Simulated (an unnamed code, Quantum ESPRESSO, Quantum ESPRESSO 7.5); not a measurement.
# Ta(110), 4 layers, one monolayer of F on longbridge sites against a metal electrode

Aim: potential against charge for Ta(110), 4 layers, one monolayer of F on longbridge sites facing a metal electrode, and the capacitance that follows.

Method: plane-wave DFT, PBE, GBRV ultrasoft pseudopotentials (geometry by the unnamed code with PAW datasets; geometry under PBE), in Quantum ESPRESSO 7.5.

### Step 1. Set-up

The cell holds 5 atoms: 4 Ta and 1 F. Its edges and angles: a = 2.867 Å, b = 2.867 Å, c = 25.022 Å, α = 90.0°, β = 90.0°, γ = 70.5°. It derives from Ta. Vacuum lies along c.

This run has no spin polarisation although its electron count is odd. A spin-polarised state was not tried and may lie lower.

### Step 2. Geometry from the unnamed code

The geometry comes first, from a plane-wave PAW code, so that the later runs on this slab share one structure.

Input file input.yaml:

```yaml
crystal:
  lattice:
    - [2.3405234457, -1.655, 0.0]
    - [2.3405234457, 1.655, 0.0]
    - [0.0, 0.0, 25.0215703372]
  atoms:
    - { symbol: Ta, position: [0.0, 0.0, 0.3117310343] }
    - { symbol: Ta, position: [0.5, 0.5, 0.4052712643] }
    - { symbol: Ta, position: [0.0, 0.0, 0.4988114944] }
    - { symbol: Ta, position: [0.5, 0.5, 0.5923517244] }
    - { symbol: F, position: [0.0, 0.0, 0.6544447506] }
kpoints:
  mp_grid: { grid: [10, 10, 1] }
hamiltonian:
  xc: pbe
scf:
  occupations: { method: fermi_dirac, width: 0.1 }
  convergence: { dr2_threshold: 1.0e-08 }
efield:
  axis: 3
  dipole_correction: true
  ramp_position: 0.97
  ramp_width: 0.04
relax:
  f_tol: 0.01
  constraints: [{ sites: [0, 1] }]
output:
  write_potential: true
  write_density: true
  volumetric_format: npy
```

Started as:

```sh
dft run input.yaml --threads 4 --pin off --max-ram 8192MiB --backend cpu --events-out ev --progress --plain --runs-dir out
```

Numbers of over 12 decimals in the logs are rounded to 6 here.

The log of the run:

```text
Engine: dft, aarch64-unknown-linux-gnu
Pseudopotentials: kind: paw
Pseudopotential: Ta, paw, valence charge 13, recommended cutoff 420 eV (normal), Ta.paw
Pseudopotential: F, paw, valence charge 7, recommended cutoff 420 eV (normal), F.paw
Functional definition: PBE
  parameter kappa = 0.804
  parameter beta = 0.066725
  exchange = pbe_x(kappa = kappa, mu = beta*pi^2/3)
  correlation = pbe_c(beta = beta)
Crystal: 5 atoms, lattice volume = 193.845 Å³
Basis set: ecut = 420 eV, 3793 PW (Γ), exchange–correlation on 40×40×360 points (8 copies of the dense FFT grid, shifted against one another)
Bands: 36, of which v1, the nominal top of the filled ones, is band 30 counted from 1 (29 counted from 0)
Symmetry: 4 space group operations
Space group: Cmm2 (ITA 35), of the structure as read, at distance tolerance 5.8e-5 Å
k-points: 31 of 100
Non-local potential: Ta, projectors of the file, l = 0: 3, l = 1: 2, l = 2: 2, l = 3: 1
Non-local potential: F, projectors of the file, l = 0: 2, l = 1: 2, l = 2: 1
PAW form: soft (Blöchl's): semilocal exchange-correlation on the pseudo side does not see the compensation charge
PAW one-centre angular grid: Ta, 590 points (default); XC on 64 Gauss nodes
PAW one-centre angular grid: F, 110 points (default); XC on 64 Gauss nodes
Initial density: superposition of atomic densities (neutral atoms: chi_scale 0, normalization atom), corrected by the library's trained network
Initial wavefunctions: pseudopotential atomic-orbital guess
Functional: x = pbe(κ = 0.804, μ = 0.219515), c = pbe(β = 0.066725)
SCF iter   1: F=—  HF=-40536.604826 eV  |F-HF|=—  |Δ(HF+E_count)|=         —  Δρ=8.57e-3  dr2=4.94e0  ethr=1.77e-3  p=-0.030 e·Å  D=-2.77e-2 V/Å  ΔV_dip=0.69 eV  dr2_dipole=1.61e0  V_vac-E_F(+/−)=5.86/5.16 eV  ⟨swp⟩=8.1  Hψ=5557  notcnv=0
efield: sawtooth ramp at fractional position 0.9700 (set: `efield.ramp_position`, or a place that a band, a saddle search or an elastic batch's reference lends), width 0.0400; the density the first Hamiltonian is built on has a dipole p = -0.030 e·Å; the dipole correction subtracts the counter field D = -2.77e-2 V/Å, which shifts the + side's vacuum level by +0.69 eV against the − side's; the planar-averaged density in the ramp window peaks in size at 4.8e-5 e/Å³
preconditioner: auto → LDOS  [metal: Δε(μ)=0.043 eV  Ē_g=5.033 eV  σ=0.100 eV  W_gap=0.11  n_scr=16 (ndim 8)  ℏωp=13.3 eV  f_vac=0.529  D(μ)=4.72/eV (n_scr^D=16)  β→1.0]
SCF iter   2: F=—  HF=-40536.514593 eV  |F-HF|=—  |Δ(HF+E_count)|=   9.02e-2  Δρ=2.11e-3  dr2=2.62e-2  ethr=1.77e-3  p=-0.027 e·Å  D=-2.49e-2 V/Å  ΔV_dip=0.62 eV  dr2_dipole=1.11e-2  V_vac-E_F(+/−)=5.43/4.81 eV  ⟨swp⟩=2.1  Hψ=1446  notcnv=0
SCF iter   3: F=—  HF=-40536.514224 eV  |F-HF|=—  |Δ(HF+E_count)|=   3.69e-4  Δρ=8.52e-4  dr2=4.83e-3  ethr=4.44e-5  p=-0.039 e·Å  D=-3.67e-2 V/Å  ΔV_dip=0.92 eV  dr2_dipole=6.21e-4  V_vac-E_F(+/−)=5.72/4.80 eV  ⟨swp⟩=2.0  Hψ=1731  notcnv=0
SCF iter   4: F=—  HF=-40536.513659 eV  |F-HF|=—  |Δ(HF+E_count)|=   5.65e-4  Δρ=2.51e-4  dr2=2.64e-4  ethr=8.18e-6  p=-0.037 e·Å  D=-3.43e-2 V/Å  ΔV_dip=0.86 eV  dr2_dipole=1.62e-5  V_vac-E_F(+/−)=5.64/4.79 eV  ⟨swp⟩=2.0  Hψ=1685  notcnv=0
SCF iter   5: F=—  HF=-40536.513630 eV  |F-HF|=—  |Δ(HF+E_count)|=   2.95e-5  Δρ=6.21e-5  dr2=1.61e-5  ethr=4.48e-7  p=-0.037 e·Å  D=-3.47e-2 V/Å  ΔV_dip=0.87 eV  dr2_dipole=1.12e-6  V_vac-E_F(+/−)=5.65/4.78 eV  ⟨swp⟩=2.9  Hψ=1926  notcnv=0
SCF iter   6: F=—  HF=-40536.513591 eV  |F-HF|=—  |Δ(HF+E_count)|=   3.84e-5  Δρ=2.19e-5  dr2=1.02e-6  ethr=2.73e-8  p=-0.037 e·Å  D=-3.48e-2 V/Å  ΔV_dip=0.87 eV  dr2_dipole=4.99e-8  V_vac-E_F(+/−)=5.65/4.78 eV  ⟨swp⟩=2.2  Hψ=1537  notcnv=0
SCF iter   7: F=—  HF=-40536.513458 eV  |F-HF|=—  |Δ(HF+E_count)|=   1.33e-4  Δρ=6.50e-6  dr2=1.45e-7  ethr=1.74e-9  p=-0.037 e·Å  D=-3.48e-2 V/Å  ΔV_dip=0.87 eV  dr2_dipole=3.44e-8  V_vac-E_F(+/−)=5.65/4.78 eV  ⟨swp⟩=2.3  Hψ=1847  notcnv=0
SCF iter   8: F=-40536.513458 eV  HF=-40536.513458 eV  |F-HF|=1.73e-8  |Δ(HF+E_count)|=   4.25e-8  Δρ=2.13e-6  dr2=9.22e-9  ethr=1.69e-11  p=-0.037 e·Å  D=-3.48e-2 V/Å  ΔV_dip=0.87 eV  dr2_dipole=7.97e-10  V_vac-E_F(+/−)=5.65/4.78 eV  ⟨swp⟩=9.8  Hψ=9329  notcnv=0
SCF 1 converged in 8 iterations: F = -40536.513458 eV  dr2 = 9.22e-9
  greatest PAW one-centre occupation: 0.999 electrons in one spin orbital (limit 2), on the Ta atom at site 0 (counted from 0), in its partial waves of l = 0
relax step   1: F+E_penalty+E_count = -40536.51345802 eV  Δ(F+E_penalty+E_count) = +0.000e0 eV  max|allowed force component| = 7.465e-1 eV/Å  Δτ_max = 0.0000 Å  (8 SCF iters, accepted)
Initial density: handed on by an earlier stage of this run
Initial wavefunctions: those handed on with the density
iter 1 solved again at ethr=4.17e-4 eV; its pass at ethr=3.10e-3 eV (dr2=2.46e-1 eV) is discarded
SCF iter   1: F=—  HF=-40536.559508 eV  |F-HF|=—  |Δ(HF+E_count)|=         —  Δρ=6.41e-3  dr2=2.37e-1  ethr=4.17e-4  p=-0.037 e·Å  D=-3.48e-2 V/Å  ΔV_dip=0.87 eV  dr2_dipole=5.78e-2  V_vac-E_F(+/−)=5.65/4.78 eV  ⟨swp⟩=1.5  Hψ=3968  notcnv=0
efield: sawtooth ramp at fractional position 0.9700 (set: `efield.ramp_position`, or a place that a band, a saddle search or an elastic batch's reference lends), width 0.0400; the density the first Hamiltonian is built on has a dipole p = -0.037 e·Å; the dipole correction subtracts the counter field D = -3.48e-2 V/Å, which shifts the + side's vacuum level by +0.87 eV against the − side's; the planar-averaged density in the ramp window peaks in size at 2.1e-6 e/Å³
preconditioner: auto → LDOS  [metal: Δε(μ)=0.048 eV  Ē_g=5.189 eV  σ=0.100 eV  W_gap=0.12  n_scr=16 (ndim 8)  ℏωp=13.3 eV  f_vac=0.534  D(μ)=4.70/eV (n_scr^D=16)  β→1.0]
SCF iter   2: F=—  HF=-40536.542361 eV  |F-HF|=—  |Δ(HF+E_count)|=   1.71e-2  Δρ=4.82e-3  dr2=4.02e-2  ethr=4.02e-4  p=0.016 e·Å  D=1.48e-2 V/Å  ΔV_dip=-0.37 eV  dr2_dipole=7.73e-5  V_vac-E_F(+/−)=4.41/4.78 eV  ⟨swp⟩=3.3  Hψ=1833  notcnv=0
SCF iter   3: F=—  HF=-40536.531987 eV  |F-HF|=—  |Δ(HF+E_count)|=   1.04e-2  Δρ=1.99e-3  dr2=7.57e-3  ethr=6.81e-5  p=-0.006 e·Å  D=-5.73e-3 V/Å  ΔV_dip=0.14 eV  dr2_dipole=7.34e-4  V_vac-E_F(+/−)=4.93/4.78 eV  ⟨swp⟩=3.0  Hψ=2158  notcnv=0
SCF iter   4: F=—  HF=-40536.530473 eV  |F-HF|=—  |Δ(HF+E_count)|=   1.51e-3  Δρ=2.95e-4  dr2=2.85e-4  ethr=1.28e-5  p=-0.003 e·Å  D=-2.93e-3 V/Å  ΔV_dip=0.07 eV  dr2_dipole=2.14e-5  V_vac-E_F(+/−)=4.86/4.78 eV  ⟨swp⟩=2.1  Hψ=1513  notcnv=0
[...]
SCF iter   2: F=—  HF=-40536.542085 eV  |F-HF|=—  |Δ(HF+E_count)|=   6.46e-3  Δρ=2.15e-3  dr2=1.55e-2  ethr=1.95e-4  p=-0.018 e·Å  D=-1.71e-2 V/Å  ΔV_dip=0.43 eV  dr2_dipole=8.20e-4  V_vac-E_F(+/−)=5.22/4.79 eV  ⟨swp⟩=2.1  Hψ=1920  notcnv=0
SCF iter   3: F=—  HF=-40536.539959 eV  |F-HF|=—  |Δ(HF+E_count)|=   2.13e-3  Δρ=1.15e-3  dr2=3.88e-3  ethr=2.63e-5  p=-0.009 e·Å  D=-8.67e-3 V/Å  ΔV_dip=0.22 eV  dr2_dipole=5.58e-4  V_vac-E_F(+/−)=5.00/4.78 eV  ⟨swp⟩=2.0  Hψ=1952  notcnv=0
SCF iter   4: F=—  HF=-40536.539304 eV  |F-HF|=—  |Δ(HF+E_count)|=   6.55e-4  Δρ=1.93e-4  dr2=1.56e-4  ethr=6.58e-6  p=-0.011 e·Å  D=-1.06e-2 V/Å  ΔV_dip=0.26 eV  dr2_dipole=1.73e-5  V_vac-E_F(+/−)=5.05/4.78 eV  ⟨swp⟩=2.0  Hψ=1547  notcnv=0
SCF iter   5: F=—  HF=-40536.539280 eV  |F-HF|=—  |Δ(HF+E_count)|=   2.37e-5  Δρ=5.91e-5  dr2=1.51e-5  ethr=2.64e-7  p=-0.012 e·Å  D=-1.11e-2 V/Å  ΔV_dip=0.28 eV  dr2_dipole=1.26e-6  V_vac-E_F(+/−)=5.06/4.78 eV  ⟨swp⟩=2.2  Hψ=1828  notcnv=0
SCF iter   6: F=—  HF=-40536.539244 eV  |F-HF|=—  |Δ(HF+E_count)|=   3.63e-5  Δρ=1.11e-5  dr2=4.22e-7  ethr=2.56e-8  p=-0.012 e·Å  D=-1.13e-2 V/Å  ΔV_dip=0.28 eV  dr2_dipole=3.69e-9  V_vac-E_F(+/−)=5.06/4.78 eV  ⟨swp⟩=2.0  Hψ=1660  notcnv=0
SCF iter   7: F=—  HF=-40536.539111 eV  |F-HF|=—  |Δ(HF+E_count)|=   1.33e-4  Δρ=3.31e-6  dr2=3.77e-8  ethr=7.15e-10  p=-0.012 e·Å  D=-1.13e-2 V/Å  ΔV_dip=0.28 eV  dr2_dipole=1.39e-9  V_vac-E_F(+/−)=5.06/4.78 eV  ⟨swp⟩=2.3  Hψ=1776  notcnv=0
SCF iter   8: F=-40536.539111 eV  HF=-40536.539111 eV  |F-HF|=7.00e-9  |Δ(HF+E_count)|=   6.79e-8  Δρ=6.59e-7  dr2=2.14e-9  ethr=1.69e-11  p=-0.012 e·Å  D=-1.13e-2 V/Å  ΔV_dip=0.28 eV  dr2_dipole=3.23e-11  V_vac-E_F(+/−)=5.06/4.78 eV  ⟨swp⟩=10.9  Hψ=8362  notcnv=0
SCF 3 converged in 8 iterations: F = -40536.539111 eV  dr2 = 2.14e-9
relax step   3: F+E_penalty+E_count = -40536.53911117 eV  Δ(F+E_penalty+E_count) = -8.871e-3 eV  max|allowed force component| = 1.314e-1 eV/Å  Δτ_max = 0.0817 Å  (8 SCF iters, accepted)
SCF iter   1: F=—  HF=-40536.540723 eV  |F-HF|=—  |Δ(HF+E_count)|=         —  Δρ=1.32e-3  dr2=8.82e-3  ethr=1.10e-4  p=-0.012 e·Å  D=-1.13e-2 V/Å  ΔV_dip=0.28 eV  dr2_dipole=2.20e-4  V_vac-E_F(+/−)=5.07/4.79 eV  ⟨swp⟩=2.1  Hψ=2187  notcnv=0
efield: sawtooth ramp at fractional position 0.9700 (set: `efield.ramp_position`, or a place that a band, a saddle search or an elastic batch's reference lends), width 0.0400; the density the first Hamiltonian is built on has a dipole p = -0.012 e·Å; the dipole correction subtracts the counter field D = -1.13e-2 V/Å, which shifts the + side's vacuum level by +0.28 eV against the − side's; the planar-averaged density in the ramp window peaks in size at 3.3e-6 e/Å³
preconditioner: auto → LDOS  [metal: Δε(μ)=0.028 eV  Ē_g=5.170 eV  σ=0.100 eV  W_gap=0.07  n_scr=16 (ndim 8)  ℏωp=13.3 eV  f_vac=0.532  D(μ)=4.69/eV (n_scr^D=16)  β→1.0]
SCF iter   2: F=—  HF=-40536.540132 eV  |F-HF|=—  |Δ(HF+E_count)|=   5.92e-4  Δρ=4.76e-4  dr2=9.47e-4  ethr=1.50e-5  p=-0.014 e·Å  D=-1.27e-2 V/Å  ΔV_dip=0.32 eV  dr2_dipole=1.40e-4  V_vac-E_F(+/−)=5.10/4.78 eV  ⟨swp⟩=1.9  Hψ=1566  notcnv=0
SCF iter   3: F=—  HF=-40536.540104 eV  |F-HF|=—  |Δ(HF+E_count)|=   2.78e-5  Δρ=3.41e-4  dr2=3.12e-4  ethr=1.60e-6  p=-0.014 e·Å  D=-1.35e-2 V/Å  ΔV_dip=0.34 eV  dr2_dipole=2.37e-5  V_vac-E_F(+/−)=5.12/4.78 eV  ⟨swp⟩=2.1  Hψ=1924  notcnv=0
SCF iter   4: F=—  HF=-40536.540052 eV  |F-HF|=—  |Δ(HF+E_count)|=   5.17e-5  Δρ=4.23e-5  dr2=9.35e-6  ethr=5.29e-7  p=-0.014 e·Å  D=-1.29e-2 V/Å  ΔV_dip=0.32 eV  dr2_dipole=9.57e-8  V_vac-E_F(+/−)=5.10/4.78 eV  ⟨swp⟩=2.0  Hψ=1604  notcnv=0
SCF iter   5: F=—  HF=-40536.539871 eV  |F-HF|=—  |Δ(HF+E_count)|=   1.81e-4  Δρ=2.57e-5  dr2=1.66e-6  ethr=1.58e-8  p=-0.014 e·Å  D=-1.29e-2 V/Å  ΔV_dip=0.32 eV  dr2_dipole=7.49e-8  V_vac-E_F(+/−)=5.11/4.78 eV  ⟨swp⟩=2.1  Hψ=1944  notcnv=0
SCF iter   6: F=—  HF=-40536.539872 eV  |F-HF|=—  |Δ(HF+E_count)|=   6.73e-8  Δρ=6.01e-6  dr2=1.14e-7  ethr=2.81e-9  p=-0.014 e·Å  D=-1.29e-2 V/Å  ΔV_dip=0.32 eV  dr2_dipole=1.16e-8  V_vac-E_F(+/−)=5.10/4.78 eV  ⟨swp⟩=2.0  Hψ=1360  notcnv=0
SCF iter   7: F=-40536.539872 eV  HF=-40536.539872 eV  |F-HF|=1.59e-9  |Δ(HF+E_count)|=   7.56e-8  Δρ=9.38e-7  dr2=3.82e-9  ethr=1.69e-11  p=-0.014 e·Å  D=-1.29e-2 V/Å  ΔV_dip=0.32 eV  dr2_dipole=5.46e-10  V_vac-E_F(+/−)=5.10/4.78 eV  ⟨swp⟩=9.7  Hψ=9075  notcnv=0
SCF 4 converged in 7 iterations: F = -40536.539872 eV  dr2 = 3.82e-9
relax step   4: F+E_penalty+E_count = -40536.53987158 eV  Δ(F+E_penalty+E_count) = -7.604e-4 eV  max|allowed force component| = 2.857e-3 eV/Å  Δτ_max = 0.0180 Å  (7 SCF iters, accepted)
NSCF: frozen V_eff on 31 k-points
the band table was solved once a step of the walk had ended and its energy, with any forces and stress, was formed, with the checks that follow a solve (5414 applications of the Hamiltonian). They found nothing against the state; the energy, forces and stress were not computed again (output.eigenvalues in the input reference)
WARN: The output density's exchange-correlation potential varies sharply where the density is thin. Do not read a vacuum level from v_tot or v_xc, or from such a field of the output density. On a cell that repeats whose density bears no net charge and no dipole along the vacuum's axis use v_es (v_loc + v_h of the components); under efield.dipole_correction with no amplitude use v_es + v_field, which holds any externa [...]
SCF converged after 7 iterations
Free energy (F): -40536.539872 eV
Harris-Foulkes:  -40536.539872 eV  (|F-HF|=1.59e-9)
Internal energy: -40536.386199 eV  (E = F + TS)
E sigma→0 (E₀):  -40536.463036 eV
Entropy (-TS):   -0.153672 eV (-30.734 meV/atom)
Fermi energy:    4.491617 eV
Dipole field:    D = -0.012954 V/Å  (p = -0.013877 e·Å, saw-weighted, corrected)
Work function:   Φ+ = 5.1049 eV   Φ− = 4.7808 eV
Levels:          The Fermi level and band energies are counted from a zero that moves with the ramp; work functions are not
--- Per-component energies (eV) ---
  E_band       = -1217.910536
  E_kinetic    = 1664.921404
  E_local      = -61686.331802  (includes V_loc(G=0)·N_el)
  E_nonlocal   = 132.030729
  E_hartree    = 30051.437507
  E_xc         = -950.723180
  E_vxc        = -914.562763  (∫ρ·V_xc dr)
  E_paw        = -33786.066927  (= ΣΔE_a)
  E_vpaw       = -516.568416  (= ΣTr[D̂ρ^β])
  E_aug_tail   = 0.002552  (compensation charges beyond the density's cutoff)
  E_efield     = 0.000090  (sawtooth field / dipole correction)
  E_vefield    = -0.277234  (∫n·V_field dr)
  E_ewald      = 24038.343428
  E_smearing   = -0.153672  (= −TS)
  E_closure    = 0.000000  (closes the sum)
  Σ components = -40536.539872   (vs F -40536.539872, Δ=0.00e0)
--- Forces (eV/Å), atoms counted from 1 ---
  atom   1  Ta     0.00000000     0.00000000     0.37202210
  atom   2  Ta     0.00000000     0.00000000    -0.37045770
  atom   3  Ta     0.00000000     0.00000000     0.00125363
  atom   4  Ta     0.00000000     0.00000000    -0.00285668
  atom   5  F      0.00000000     0.00000000     0.00004785
  max |Σ_I F_I| component: 9.19e-6 eV/Å
--- Band table (eV; the first three rows and the last of 31) ---
  k-point 0: bands = [... 26 lower, 4.0221, 4.1215, 4.3941, 4.8389, 4.9912, 5.2008, 5.6652, 6.8261, ... 2 higher]
  k-point 1: bands = [... 26 lower, 3.9939, 4.0346, 4.2729, 4.7476, 4.8619, 5.1391, 5.7458, 6.6125, ... 2 higher]
  k-point 2: bands = [... 26 lower, 3.7137, 3.8947, 4.1030, 4.3049, 4.3535, 5.5307, 5.9766, 6.7890, ... 2 higher]
  k-point 30: bands = [... 26 lower, 3.4678, 3.9339, 4.9278, 6.0571, 6.4106, 6.9784, 7.2038, 7.4870, ... 2 higher]
--- Relaxed structure (4 steps of the walk, 4 accepted, 0 SCFs on fresh bases) ---
  F+E_penalty+E_count = -40536.53987158 eV   max|allowed force component| = 2.857e-3 eV/Å
  atoms:
    - { symbol: Ta, position: [0.0, 0.0, 0.3117310343] }
    - { symbol: Ta, position: [0.5, 0.5, 0.4052712643] }
    - { symbol: Ta, position: [0.0, 0.0, 0.498560] }
    - { symbol: Ta, position: [0.5, 0.5, 0.591816] }
    - { symbol: F, position: [0.0, 0.0, 0.651172] }
```

It took 15 s on 4 threads of Arm Neoverse V2, shared host; peak memory 0.55 GiB.

Step by step:

| step | energy less that of the first step (eV) | largest force component (eV/Å) |
| --- | --- | --- |
| 1 | 0.0000 | 0.7465 |
| 2 | -0.0168 | 0.4328 |
| 3 | -0.0257 | 0.1314 |
| 4 | -0.0264 | 0.0029 |

Forces are held to the 4 operations that the run works with; a distortion that breaks them can't arise in this run.

The atoms that moved most (Å):

| atom | dx | dy | dz | length |
| --- | --- | --- | --- | --- |
| F5 | 0.000 | 0.000 | -0.082 | 0.082 |
| Ta4 | 0.000 | 0.000 | -0.013 | 0.013 |
| Ta3 | 0.000 | 0.000 | -0.006 | 0.006 |

Final coordinates:

```cif
data_structure
_symmetry_space_group_name_H-M 'P 1'
_symmetry_Int_Tables_number 1
_cell_length_a 2.8665
_cell_length_b 2.8665
_cell_length_c 25.0216
_cell_angle_alpha 90.000
_cell_angle_beta 90.000
_cell_angle_gamma 70.529
_cell_volume 193.85
loop_
_atom_site_label
_atom_site_type_symbol
_atom_site_fract_x
_atom_site_fract_y
_atom_site_fract_z
_atom_site_occupancy
Ta1 Ta 0.00000 0.00000 0.31173 1
Ta2 Ta 0.50000 0.50000 0.40527 1
Ta3 Ta 0.00000 0.00000 0.49856 1
Ta4 Ta 0.50000 0.50000 0.59182 1
F5 F 0.00000 0.00000 0.65117 1
```

The relaxation lowers the energy by 5 meV an atom. Held were the atoms numbered 1 and 2; the forces quoted are those on the free ones.

This step gave:

| Quantity | Value |
| --- | --- |
| free energy | -40536.5399 eV |
| energy at zero smearing | -40536.4630 eV |
| smearing term TS | 0.1537 eV |
| Fermi energy | 4.492 eV |
| symmetry operations | 4 |
| work function of the upper face | 5.105 eV |
| work function of the lower face | 4.781 eV |
| dipole along the normal | -0.01388 e·Å |

(Continued in part 2 of 6.)

[Logs are printed without paths, hosts, clocks, repeated set-up lines and the standing remarks that a program may print on its own settings, such as how far it seeks lower states.]

[Hosts, paths, dates, database ids (printed as entryN), source tags and the programs' standing remarks are cut or masked in the printed files.]

[Maps of the electrostatic potential energy from the unnamed code leave out the sawtooth potential of an applied field or a dipole correction, so their vacuum need not be flat; planar profiles and work functions include it.]
